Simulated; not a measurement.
Computed results, one entry a study.

```
Li3As (model cell, started as anti-ReO3 type): from the cell to its phonons
1.0
     4.87619    0.00000    0.00000
     0.00000    4.87619    0.00000
     0.00000    0.00000    4.87619
As Li
1 3
Direct
  0.00000 0.00000 0.00000
  0.50000 0.00000 0.00000
  0.00000 0.50000 0.00000
  0.00000 0.00000 0.50000
# method: DFT PBEsol, scalar-relativistic, plane waves, PAW; PAW set soft_1
# program: unnamed code
# settings of one run: cutoff 420 eV, 8×8×8 k-mesh, 2×2×2 q-mesh, fixed occupations, PAW set soft 1
# cost: 7 runs, 3.4 min in all on 4 threads of Intel Xeon Platinum 8488C (Sapphire Rapids), shared host (the runs of this entry)
# notes: The structure was built from a prototype and need not be the compound’s stable phase. The PAW files were made for PBE and serve the other functionals too. The starting cell was built on a prototype and not taken from a measurement, so the phase need not exist. With the macroscopic field of the longitudinal modes the top of the zone-centre spectrum lies at 527 cm⁻¹, against 499 cm⁻¹ without it. These are harmonic frequencies at zero temperature: anharmonic shifts, linewidths and thermal expansion are left out.
# space group after relaxation (within 0.01 Å): Pm-3m
# volume per atom: 29.0 Å³
# gap on the k-mesh: 1.48 eV
# highest optical mode at the zone centre (no LO-TO term): 499 cm⁻¹
# top of the zone-centre spectrum with the field: 527 cm⁻¹
# lowest optical zone-centre mode: 140 cm⁻¹
# mean high-frequency dielectric constant: 4.07
# mean static dielectric constant: 5.04
# largest Born charge (third of the trace): -1.81 e
# lowest mode on the q mesh (acoustic modes at Γ apart): 27.2 cm⁻¹
# highest frequency on the path or at a solved wavevector: 527 cm⁻¹
# zero-point energy per atom: 42.4 meV
# heat capacity at 300 K: 21.9 J/(mol atoms K)
# vibrational entropy at 300 K: 31.2 J/(mol atoms K)
# Debye temperature (second moment): 523 K
# imaginary modes on the 2×2×2 q mesh: none
```

[Logs are printed without paths, hosts, clocks, repeated set-up lines and the standing remarks that a program may print on its own settings, such as how far it seeks lower states.]

[Hosts, paths, dates, database ids (printed as entryN), source tags and the programs' standing remarks are cut or masked in the printed files.]
